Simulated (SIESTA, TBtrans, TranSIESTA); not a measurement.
# 3 layers of NaF(001) between Mo(100) leads (relaxed at zero bias, lead layers held): electron transport, part 3 of 4

Which level of theory is enough for the transmission of 3 layers of NaF(001) between Mo(100) leads (relaxed at zero bias, lead layers held)? The current runs along the third cell vector; the first and last atoms are layers of the leads.

SIESTA 5.4.2, TranSIESTA 5.4.2 and TBtrans 5.4.2; PBE, numerical atomic orbitals (DZP), PseudoDojo norm-conserving files converted to PSML; other levels are named step by step (the session's first sound run).

So far. Step 4 (The junction at zero bias): The cycle met its tolerances with 120 electrons missing, so this case is not a sound solution and its transmission is not used. The charge balance is the check that shows it. Step 5 (The junction at zero bias, case periodic cell): Counted from each run's Fermi level, the end layer's on-site energies lie 0.040 eV from those of the bulk electrode, a small step on average.

## Step 6: T(E) at 0 V

This step: PBE, numerical atomic orbitals (DZP), PseudoDojo norm-conserving files converted to PSML; Hamiltonian of the periodic cell between leads' self-energies (TBtrans 5.4.2).

T(E) comes from the Green function of the saved Hamiltonian with both leads attached, energy by energy.

Input file TBT.fdf:

```
TS.Voltage 0 eV
TBT.HS DEV.TSHS
%block TBT.k
  16 0 0 0.0
  0 16 0 0.0
  0 0 1 0.0
%endblock TBT.k
%block TBT.Contour.line
  from -0.62 eV to 0.62 eV
  delta 0.04 eV
  method mid-rule
%endblock TBT.Contour.line
TBT.T.Bulk true
TBT.DOS.Gf true
TBT.T.Eig 0
TBT.Elecs.Eta 0.0001 eV
%include DEV.fdf
```

On the command line:

```sh
OMP_NUM_THREADS=1 mpirun -n 4 tbtrans TBT.fdf > periodic.tbt0.out
```

Output:

```text
[set-up: chosen lines alone; mixer, timer, moment and ruler lines and repeats of a warning are left out throughout]
                           *  WELCOME TO TBtrans  *
reinit: Reading from file TBT.fdf
reinit: System Label: DEV
tbt: Number of transport k-points = 130
tbt: Electronic temperature (reference)             =  300.0000 K
tbt: No applied bias
tbt:           >> Electrodes <<
tbt: >> Left
tbt:   Chemical shift                               =    0.000000 eV
tbt:   Electronic temperature                       =  300.000000 K
tbt:   Electrode self-energy imaginary Eta          =  0.1000E-03 eV
tbt: >> Right
tbt:   Chemical shift                               =    0.000000 eV
tbt:   Electronic temperature                       =  300.000000 K
tbt:   Electrode self-energy imaginary Eta          =  0.1000E-03 eV
ts:              >> TBtrans contour <<
 Left principal cell is extending out with 64 elements:
    Atom 4 connects with atom 1
    Orbital 65 connects with orbital 8
    Hamiltonian value: |H(65,7456)|@R=2 =  0.431E-06 eV
    Overlap          :  S(65,7456)|@R=2 = -0.528E-11
 Right principal cell is extending out with 64 elements:
    Atom 1 connects with atom 4
    Orbital 8 connects with orbital 65
    Hamiltonian value: |H(8,11237)|@R=-2 =  0.431E-06 eV
    Overlap          :  S(8,11237)|@R=-2 = -0.528E-11
Region (11): [A]-device
  [ 5 -- 15 ]
  [ 1 -- 4 ]
  [ 16 -- 19 ]
  [ 12 -- 15 ]
Region (3): [TRI] device region
tbt: [memory] sum of electrode and sparse: 8.856 MB
tbt: Estimated file size of DEV.TBT.nc: 4.867 MB
[...]
Currents (ensure entire Fermi function window):
Left -> Right, V [V] / I [A]:  0.00000     V /  0.00000     A
Left -> Right, V [V] / P [W]:  0.00000     V /  0.00000     W
```

Elapsed: 44 s, on 4 MPI ranks of Arm Neoverse V2, shared host; peak memory 0.2 GiB.

Numbers from this step:

```yaml
transmission_at_the_fermi_level: 6.45e-4
open_channels_of_the_lead: 1.679
conductance: 6.48e-4 G₀
conductance_per_area: 5.03e11 S/m²
thermopower: -22.04 μV/K
```

One spin. The transmission by energy, zero at the Fermi level:

| energy (eV) | transmission |
| --- | --- |
| -0.600 | 1.7e-4 |
| -0.560 | 1.9e-4 |
| -0.480 | 0.0196 |
| -0.440 | 1.1e-4 |
| -0.360 | 6.5e-5 |
| -0.320 | 1.3e-4 |
| -0.240 | 1.9e-4 |
| -0.200 | 8.1e-5 |
| -0.160 | 2.9e-4 |
| -0.080 | 5.1e-4 |
| -0.040 | 5.6e-4 |
| 0.000 | 6.5e-4 |
| 0.040 | 7.6e-4 |
| 0.080 | 7.6e-4 |
| 0.160 | 9.8e-4 |
| 0.200 | 0.00116 |
| 0.240 | 0.00142 |
| 0.320 | 0.00286 |
| 0.360 | 0.00319 |
| 0.440 | 0.00615 |
| 0.480 | 0.00877 |
| 0.560 | 0.0209 |
| 0.600 | 0.0300 |

At the mean Fermi level; k in fractions of b1, b2. Transmission by k, the first 40 of 130 rows:

| k1 | k2 | weight | t |
| --- | --- | --- | --- |
| -0.4375 | 0 | 0.007812 | 4.58e-5 |
| -0.375 | 0 | 0.007812 | 2.12e-5 |
| -0.3125 | 0 | 0.007812 | 8.75e-6 |
| -0.25 | 0 | 0.007812 | 9.15e-9 |
| -0.1875 | 0 | 0.007812 | 3.60e-9 |
| -0.125 | 0 | 0.007812 | 0.01616 |
| -0.0625 | 0 | 0.007812 | 0.004929 |
| 0 | 0 | 0.003906 | 9.92e-9 |
| 0.5 | 0 | 0.003906 | 4.30e-5 |
| -0.4375 | 0.0625 | 0.007812 | 3.77e-5 |
| -0.375 | 0.0625 | 0.007812 | 1.03e-5 |
| -0.3125 | 0.0625 | 0.007812 | 4.28e-6 |
| -0.25 | 0.0625 | 0.007812 | 3.79e-7 |
| -0.1875 | 0.0625 | 0.007812 | 4.42e-5 |
| -0.125 | 0.0625 | 0.007812 | 0.005795 |
| -0.0625 | 0.0625 | 0.007812 | 0.004252 |
| 0 | 0.0625 | 0.007812 | 0.004929 |
| 0.0625 | 0.0625 | 0.007812 | 0.004252 |
| 0.125 | 0.0625 | 0.007812 | 0.005795 |
| 0.1875 | 0.0625 | 0.007812 | 4.42e-5 |
| 0.25 | 0.0625 | 0.007812 | 3.79e-7 |
| 0.3125 | 0.0625 | 0.007812 | 4.28e-6 |
| 0.375 | 0.0625 | 0.007812 | 1.03e-5 |
| 0.4375 | 0.0625 | 0.007812 | 3.77e-5 |
| 0.5 | 0.0625 | 0.007812 | 3.52e-5 |
| -0.4375 | 0.125 | 0.007812 | 9.65e-6 |
| -0.375 | 0.125 | 0.007812 | 1.04e-6 |
| -0.3125 | 0.125 | 0.007812 | 3.64e-12 |
| -0.25 | 0.125 | 0.007812 | 8.72e-6 |
| -0.1875 | 0.125 | 0.007812 | 1.19e-4 |
| -0.125 | 0.125 | 0.007812 | 6.61e-4 |
| -0.0625 | 0.125 | 0.007812 | 0.005795 |
| 0 | 0.125 | 0.007812 | 0.01616 |
| 0.0625 | 0.125 | 0.007812 | 0.005795 |
| 0.125 | 0.125 | 0.007812 | 6.61e-4 |
| 0.1875 | 0.125 | 0.007812 | 1.19e-4 |
| 0.25 | 0.125 | 0.007812 | 8.72e-6 |
| 0.3125 | 0.125 | 0.007812 | 3.64e-12 |
| 0.375 | 0.125 | 0.007812 | 1.04e-6 |
| 0.4375 | 0.125 | 0.007812 | 9.65e-6 |

Mulliken DOS an atom, one spin over height of the atomic layer and energy from the Fermi level.

log10 of the mean of each cell in states/eV. Values, 12 rows by 8 columns:
```
-0.3 -0.5 -1.9 -1.9 -1.9 -0.5 -0.5 -0.3
-0.3 -0.5 -2.0 -2.2 -1.2  0.1 -0.1 -0.2
-0.4 -0.5 -2.1 -2.5 -2.1 -0.5 -0.7 -0.3
-0.5 -0.6 -2.2 -2.7 -2.2 -0.6 -0.8 -0.4
-0.6 -0.6 -2.2 -2.8 -2.1 -0.5 -0.8 -0.4
 0.0  0.6 -1.1 -2.2 -2.2 -0.5 -0.9 -0.4
-0.5 -0.4 -2.3 -2.9 -2.3 -0.4 -0.8 -0.4
-0.6 -0.5 -2.2 -3.0 -2.2 -0.5 -0.9 -0.5
-0.6 -0.3 -1.9 -3.0 -1.7 -0.2 -0.8 -0.4
-0.5 -0.3 -1.9 -2.9 -1.9 -0.4 -0.8 -0.6
-0.2  0.5 -1.3 -3.1 -1.3  0.5 -0.1 -0.5
-0.4 -0.1 -1.8 -3.1 -1.9 -0.1 -0.6 -0.5
```
Columns: height of the atomic layer (Å) from 7.18 to 21.6 (not evenly spaced); rows upwards: energy from the Fermi level (eV) from -0.6 to 0.6.

One spin. Table of open channels of the lead by energy, zero at the Fermi level:

energy (eV), open channels of the lead and a bar from the least value:
```
   -0.600       1.60 ##
   -0.560       1.55 #
   -0.520       1.55 #
   -0.480       1.55 #
   -0.440       1.54 
   -0.400       1.57 #
   -0.360       1.57 #
   -0.320       1.57 #
   -0.280       1.57 #
   -0.240       1.57 #
   -0.200       1.58 #
   -0.160       1.66 ####
   -0.120       1.63 ###
   -0.080       1.66 ####
   -0.040       1.68 #####
    0.000       1.68 #####
    0.040       1.73 ######
    0.080       1.73 ######
    0.120       1.73 ######
    0.160       1.69 #####
    0.200       1.88 ############
    0.240       1.93 #############
    0.280       2.02 ################
    0.320       2.10 ###################
    0.360       2.07 ##################
    0.400       2.33 ###########################
    0.440       2.38 ############################
    0.480       2.41 #############################
    0.520       2.41 #############################
    0.560       2.43 ##############################
    0.600       2.40 #############################
```

One spin; device region. Table of density of states, device by energy, zero at the Fermi level; read off at these points:

energy (eV), density of states, device (states/eV) and a bar:
```
   -0.600        2.5 ##
   -0.560        2.5 ##
   -0.520        2.6 ##
   -0.480       17.7 ##############################
   -0.440        3.0 ###
   -0.400        1.7 #
   -0.360        1.7 #
   -0.320        1.6 #
   -0.280        2.1 ##
   -0.240        2.3 ##
   -0.200        1.3 
   -0.160        1.5 
   -0.120        1.3 
   -0.080        1.4 
   -0.040        2.2 ##
    0.000        1.4 
    0.040        1.3 
    0.080       12.1 ####################
    0.120        1.7 #
    0.160        1.3 
    0.200        1.3 
    0.240        1.4 
    0.280        1.4 
    0.320        1.6 #
    0.360        1.7 #
    0.400        1.9 #
    0.440        2.0 #
    0.480        6.6 ##########
    0.520        2.0 #
    0.560        2.1 #
    0.600        2.1 #
```

The conductance is 6.5e-4 G0. The thermopower is negative, since T(E) rises through the Fermi level. By hand: With G0 = 2e²/h = 77.48 µS, G = 6.5e-4 × 77.48 µS = 0.0502 µS, a resistance of 19.9 MΩ a cell. Mott's formula S = −(π²k²T/3e) d ln T/dE has the factor 7.33 µV/K × eV at 300 K; T(−0.05 eV) = 5.48e-4 and T(+0.05 eV) = 7.58e-4 give a slope of 3.24 per eV and S ≈ -23.8 µV/K, against -22.0 from the full integral. Per area that is a resistance of 1.99 Ω µm². The largest transmission lies at k = (-0.12, 0.00), 0.016.

## Step 7: Self-consistent junction, 0 V, case basis SZP, periodic cell

This step: PBE, numerical atomic orbitals (SZP), PseudoDojo norm-conserving files converted to PSML; periodic run of the junction (SIESTA 5.4.2).

Changed here: basis SZP, periodic cell. A smaller basis is cheaper as a rule and a larger one more complete; the conductance shows what that is worth. The electrode was run again at this level first.

Input file DEV.fdf:

```
SystemLabel DEV
NumberOfAtoms 19
NumberOfSpecies 3
%block ChemicalSpeciesLabel
  1 42 Mo
  2 9 F
  3 11 Na
%endblock ChemicalSpeciesLabel
LatticeConstant 1.0 Ang
%block LatticeVectors
  3.160000 0.000000 0.000000
  0.000000 3.160000 0.000000
  0.000000 0.000000 28.660000
%endblock LatticeVectors
AtomicCoordinatesFormat Ang
%block AtomicCoordinatesAndAtomicSpecies
  0.000000 0.000000 0.790000 1
  1.580000 1.580000 2.370000 1
  0.000000 0.000000 3.950000 1
  1.580000 1.580000 5.530000 1
  -0.000000 0.000000 7.175499 1
  1.580000 1.580000 8.604438 1
  1.580000 1.580000 11.062631 2
  0.000000 -0.000000 10.988524 3
  0.000000 0.000000 13.537515 2
  1.580000 1.580000 13.529637 3
  1.580000 1.580000 16.018139 2
  0.000000 0.000000 16.039411 3
  1.580000 1.580000 18.474200 1
  -0.000000 -0.000000 19.901539 1
  1.580000 1.580000 21.551291 1
  0.000000 0.000000 23.130000 1
  1.580000 1.580000 24.710000 1
  0.000000 0.000000 26.290000 1
  1.580000 1.580000 27.870000 1
%endblock AtomicCoordinatesAndAtomicSpecies
XC.Functional GGA
XC.Authors PBE
PAO.BasisSize SZP
PAO.EnergyShift 0.01 Ry
PAO.SplitNorm 0.15
Mesh.Cutoff 300 Ry
ElectronicTemperature 300 K
Spin non-polarized
MaxSCFIterations 200
SCF.MustConverge true
SCF.DM.Tolerance 0.0001
SCF.H.Tolerance 0.001 eV
SCF.Mixer.Method Pulay
SCF.Mixer.Weight 0.05
SCF.Mixer.History 10
WriteMullikenPop 1
%block kgrid.MonkhorstPack
  8 0 0 0.0
  0 8 0 0.0
  0 0 2 0.0
%endblock kgrid.MonkhorstPack
%block TS.Elecs
  Left
  Right
%endblock TS.Elecs
%block TS.Elec.Left
  HS ELEC.TSHS
  DM-init bulk
  chemical-potential Left
  semi-inf-direction -A3
  electrode-position 1
  bulk true
  Eta 0.0001 eV
  Out-of-core true
  tbt.Out-of-core false
%endblock TS.Elec.Left
%block TS.Elec.Right
  HS ELEC.TSHS
  DM-init bulk
  chemical-potential Right
  semi-inf-direction +A3
  electrode-position end -1
  bulk true
  Eta 0.0001 eV
  Out-of-core true
  tbt.Out-of-core false
%endblock TS.Elec.Right
%block TS.ChemPots
  Left
  Right
%endblock TS.ChemPots
%block TS.ChemPot.Left
  mu V/2
  contour.eq
    begin
      C-Left
      T-Left
    end
%endblock TS.ChemPot.Left
%block TS.Contour.C-Left
  part circle
  from -80.0 eV + V/2 to -10 kT + V/2
  points 40
  method g-legendre
%endblock TS.Contour.C-Left
%block TS.Contour.T-Left
  part tail
  from prev to inf
  points 10
  method g-fermi
%endblock TS.Contour.T-Left
%block TS.ChemPot.Right
  mu -V/2
  contour.eq
    begin
      C-Right
      T-Right
    end
%endblock TS.ChemPot.Right
%block TS.Contour.C-Right
  part circle
  from -80.0 eV - V/2 to -10 kT - V/2
  points 40
  method g-legendre
%endblock TS.Contour.C-Right
%block TS.Contour.T-Right
  part tail
  from prev to inf
  points 10
  method g-fermi
%endblock TS.Contour.T-Right
TS.Elecs.Neglect.Principal true
TS.Contours.Eq.Pole 2.5 eV
%block TS.Contours.nEq
  neq
%endblock TS.Contours.nEq
%block TS.Contour.nEq.neq
  part line
  from -|V|/2 - 5 kT to |V|/2 + 5 kT
  delta 0.02 eV
  method mid-rule
%endblock TS.Contour.nEq.neq
Diag.ParallelOverK true
SaveElectrostaticPotential true
DM.UseSaveDM true
SolutionMethod diagon
TS.HS.Save true
```

On the command line:

```sh
OMP_NUM_THREADS=1 mpirun -n 4 siesta DEV.fdf > szp.scf0.out
```

Output:

```text
[...]
initatomlists: Number of atoms, orbitals, and projectors:     19   220   297
siesta: k-grid: Number of k-points = 77
Attempting to read DM from file... Failed...
InitMesh: MESH = 36 x 36 x 300 = 388800
[...]
iscf     Eharris(eV)        E_KS(eV)     FreeEng(eV)     dDmax    Ef(eV) dHmax(eV)
[...]
scf:   23   -30593.649247   -30593.649249   -30593.670649  0.000111 -3.510837  0.002251
   scf:   24   -30593.649249   -30593.649249   -30593.670650  0.000036 -3.510849  0.001704
   scf:   25   -30593.649250   -30593.649249   -30593.670650  0.000043 -3.510857  0.001447
   scf:   26   -30593.649252   -30593.649251   -30593.670650  0.000055 -3.510868  0.000945
[...]
SCF Convergence by DM+H criterion
max |DM_out - DM_in|         :     0.0000546228
max |H_out - H_in|      (eV) :     0.0009453117
SCF cycle converged after 26 iterations
siesta:         Total =  -30593.649251
siesta:         Fermi =      -3.510868
Job completed
```

The job ended after 49 s (4 MPI ranks; peak memory 1 GiB).

Counted from each run's Fermi level, the end layer's on-site energies lie 0.040 eV from those of the bulk electrode, a small step on average. The largest force on an atom between the electrode layers is 0.34 eV/Å.

## Step 8: Transmission at zero bias

This step: PBE, numerical atomic orbitals (SZP), PseudoDojo norm-conserving files converted to PSML; Hamiltonian of the periodic cell between leads' self-energies (TBtrans 5.4.2).

TBT.fdf is that of step 6.

On the command line:

```sh
OMP_NUM_THREADS=1 mpirun -n 4 tbtrans TBT.fdf > szp.tbt0.out
```

Output:

```text
[set-up: chosen lines alone; mixer, timer, moment and ruler lines and repeats of a warning are left out throughout]
                           *  WELCOME TO TBtrans  *
reinit: Reading from file TBT.fdf
reinit: System Label: DEV
tbt: Number of transport k-points = 130
tbt: Electronic temperature (reference)             =  300.0000 K
tbt: No applied bias
tbt:           >> Electrodes <<
tbt: >> Left
tbt:   Chemical shift                               =    0.000000 eV
tbt:   Electronic temperature                       =  300.000000 K
[...]
Overlap          :  S(46,5103)|@R=2 = -0.528E-11
 Right principal cell is extending out with 64 elements:
    Atom 1 connects with atom 4
    Orbital 7 connects with orbital 46
    Hamiltonian value: |H(7,7690)|@R=-2 =  0.431E-06 eV
    Overlap          :  S(7,7690)|@R=-2 = -0.528E-11
Region (11): [A]-device
  [ 5 -- 15 ]
  [ 1 -- 4 ]
  [ 16 -- 19 ]
  [ 12 -- 15 ]
Region (3): [TRI] device region
tbt: [memory] sum of electrode and sparse: 4.964 MB
tbt: Estimated file size of DEV.TBT.nc: 3.437 MB
[...]
Currents (ensure entire Fermi function window):
Left -> Right, V [V] / I [A]:  0.00000     V /  0.00000     A
Left -> Right, V [V] / P [W]:  0.00000     V /  0.00000     W
```

The job ended after 17 s (4 MPI ranks; peak memory 0.2 GiB).

One spin. Transmission against energy, zero at the Fermi level:

| energy (eV) | transmission |
| --- | --- |
| -0.600 | 9.0e-4 |
| -0.560 | 9.3e-4 |
| -0.520 | 4.3e-4 |
| -0.480 | 0.0108 |
| -0.440 | 3.3e-4 |
| -0.400 | 3.3e-4 |
| -0.360 | 3.5e-4 |
| -0.320 | 8.3e-4 |
| -0.280 | 0.00129 |
| -0.240 | 6.0e-4 |
| -0.200 | 1.9e-4 |
| -0.160 | 3.8e-4 |
| -0.120 | 5.3e-4 |
| -0.080 | 6.5e-4 |
| -0.040 | 7.2e-4 |
| 0.000 | 7.9e-4 |
| 0.040 | 8.6e-4 |
| 0.080 | 9.8e-4 |
| 0.120 | 0.00137 |
| 0.160 | 0.00128 |
| 0.200 | 0.00160 |
| 0.240 | 0.00190 |
| 0.280 | 0.00243 |
| 0.320 | 0.00316 |
| 0.360 | 0.00416 |
| 0.400 | 0.00530 |
| 0.440 | 0.00911 |
| 0.480 | 0.0143 |
| 0.520 | 0.0230 |
| 0.560 | 0.0313 |
| 0.600 | 0.0332 |

The conductance is 8.0e-4 G0, 23 % over that of the case periodic cell. The thermopower is negative, since T(E) rises through the Fermi level. The layers next to the electrodes carry up to 3.2 times the density of states of their neighbours, as a mean over the energy window, which a clean join to the bulk electrodes would not give, so these densities of states aren't the junction's own. In two junctions of this kind that were run again with their own Hamiltonian in the electrode layers, the excess vanished and the conductance moved by 4 and 5 % (one of them with a smaller broadening too); single k-points can move more. By hand: Mott's formula S = −(π²k²T/3e) d ln T/dE has the factor 7.33 µV/K × eV at 300 K; T(−0.05 eV) = 7.06e-4 and T(+0.05 eV) = 8.90e-4 give a slope of 2.32 per eV and S ≈ -17.0 µV/K, against -21.7 from the full integral. Per area that is a resistance of 1.61 Ω µm².

## Step 9: Self-consistent junction, 0 V, case functional LDA, periodic cell

This step: LDA, numerical atomic orbitals (DZP), PseudoDojo norm-conserving files converted to PSML; periodic run of the junction (SIESTA 5.4.2).

Changed here: functional LDA, periodic cell. The functional moves the levels of the channel against the Fermi level. The electrode was run again at this level first.

Changes to DEV.fdf since step 7:

```diff
@@ -36,5 +36,5 @@
 %endblock AtomicCoordinatesAndAtomicSpecies
-XC.Functional GGA
-XC.Authors PBE
-PAO.BasisSize SZP
+XC.Functional LDA
+XC.Authors PW92
+PAO.BasisSize DZP
 PAO.EnergyShift 0.01 Ry
```

On the command line:

```sh
OMP_NUM_THREADS=1 mpirun -n 4 siesta DEV.fdf > lda.scf0.out
```

Output:

```text
[...]
initatomlists: Number of atoms, orbitals, and projectors:     19   313   297
siesta: k-grid: Number of k-points = 77
Attempting to read DM from file... Failed...
InitMesh: MESH = 36 x 36 x 300 = 388800
[...]
iscf     Eharris(eV)        E_KS(eV)     FreeEng(eV)     dDmax    Ef(eV) dHmax(eV)
[...]
scf:   23   -30614.975725   -30614.975724   -30614.999253  0.000160 -3.864230  0.003642
   scf:   24   -30614.975723   -30614.975723   -30614.999253  0.000064 -3.864244  0.001754
   scf:   25   -30614.975722   -30614.975723   -30614.999253  0.000033 -3.864255  0.001108
   scf:   26   -30614.975723   -30614.975723   -30614.999254  0.000026 -3.864288  0.000922
[...]
SCF Convergence by DM+H criterion
max |DM_out - DM_in|         :     0.0000263856
max |H_out - H_in|      (eV) :     0.0009222961
SCF cycle converged after 26 iterations
siesta:         Total =  -30614.975723
siesta:         Fermi =      -3.864288
Job completed
```

Elapsed: 85 s, on 4 MPI ranks; peak memory 1.1 GiB.

Counted from each run's Fermi level, the end layer's on-site energies lie 0.038 eV from those of the bulk electrode, a small step on average. The largest force on an atom between the electrode layers is 0.39 eV/Å.

## Step 10: T(E) at 0 V (run 2)

This step: LDA, numerical atomic orbitals (DZP), PseudoDojo norm-conserving files converted to PSML; Hamiltonian of the periodic cell between leads' self-energies (TBtrans 5.4.2).

TBT.fdf is that of step 8.

On the command line:

```sh
OMP_NUM_THREADS=1 mpirun -n 4 tbtrans TBT.fdf > lda.tbt0.out
```

Output:

```text
[set-up: chosen lines alone; mixer, timer, moment and ruler lines and repeats of a warning are left out throughout]
                           *  WELCOME TO TBtrans  *
reinit: Reading from file TBT.fdf
reinit: System Label: DEV
tbt: Number of transport k-points = 130
tbt: Electronic temperature (reference)             =  300.0000 K
tbt: No applied bias
tbt:           >> Electrodes <<
tbt: >> Left
tbt:   Chemical shift                               =    0.000000 eV
tbt:   Electronic temperature                       =  300.000000 K
[...]
tbt:   Chemical shift                               =    0.000000 eV
tbt:   Electronic temperature                       =  300.000000 K
tbt:   Electrode self-energy imaginary Eta          =  0.1000E-03 eV
ts:              >> TBtrans contour <<
 Left principal cell is perfect!
 Right principal cell is perfect!
Region (11): [A]-device
  [ 5 -- 15 ]
  [ 1 -- 4 ]
  [ 16 -- 19 ]
  [ 12 -- 15 ]
Region (3): [TRI] device region
tbt: [memory] sum of electrode and sparse: 8.684 MB
tbt: Estimated file size of DEV.TBT.nc: 4.867 MB
[...]
Currents (ensure entire Fermi function window):
Left -> Right, V [V] / I [A]:  0.00000     V /  0.00000     A
Left -> Right, V [V] / P [W]:  0.00000     V /  0.00000     W
```

Wall time 45 s (4 MPI ranks); peak memory 0.22 GiB.

One spin. Transmission against energy, zero at the Fermi level:

| energy (eV) | transmission |
| --- | --- |
| -0.600 | 6.4e-4 |
| -0.560 | 9.4e-5 |
| -0.480 | 0.0249 |
| -0.440 | 1.5e-4 |
| -0.360 | 1.1e-4 |
| -0.320 | 2.2e-4 |
| -0.240 | 3.8e-4 |
| -0.200 | 2.8e-4 |
| -0.160 | 9.9e-4 |
| -0.080 | 0.00165 |
| -0.040 | 0.00184 |
| 0.000 | 0.00214 |
| 0.040 | 0.00264 |
| 0.080 | 0.00305 |
| 0.160 | 0.00523 |
| 0.200 | 0.00692 |
| 0.240 | 0.0101 |
| 0.320 | 0.0257 |
| 0.360 | 0.0310 |
| 0.440 | 0.0373 |
| 0.480 | 0.0369 |
| 0.560 | 0.0403 |
| 0.600 | 0.0448 |

The conductance is 0.00224 G0, 3.5 times that of the case periodic cell. The thermopower is negative, since T(E) rises through the Fermi level. Per area that is a resistance of 0.576 Ω µm².

(Continued in part 4 of 4.)

[Logs are printed without paths, hosts, clocks, repeated set-up lines and the standing remarks that a program may print on its own settings, such as how far it seeks lower states.]

[Hosts, paths, dates, database ids (printed as entryN), source tags and the programs' standing remarks are cut or masked in the printed files.]

[The hand estimate by Mott's formula is printed only where it lies within 25 % of the full integral.]
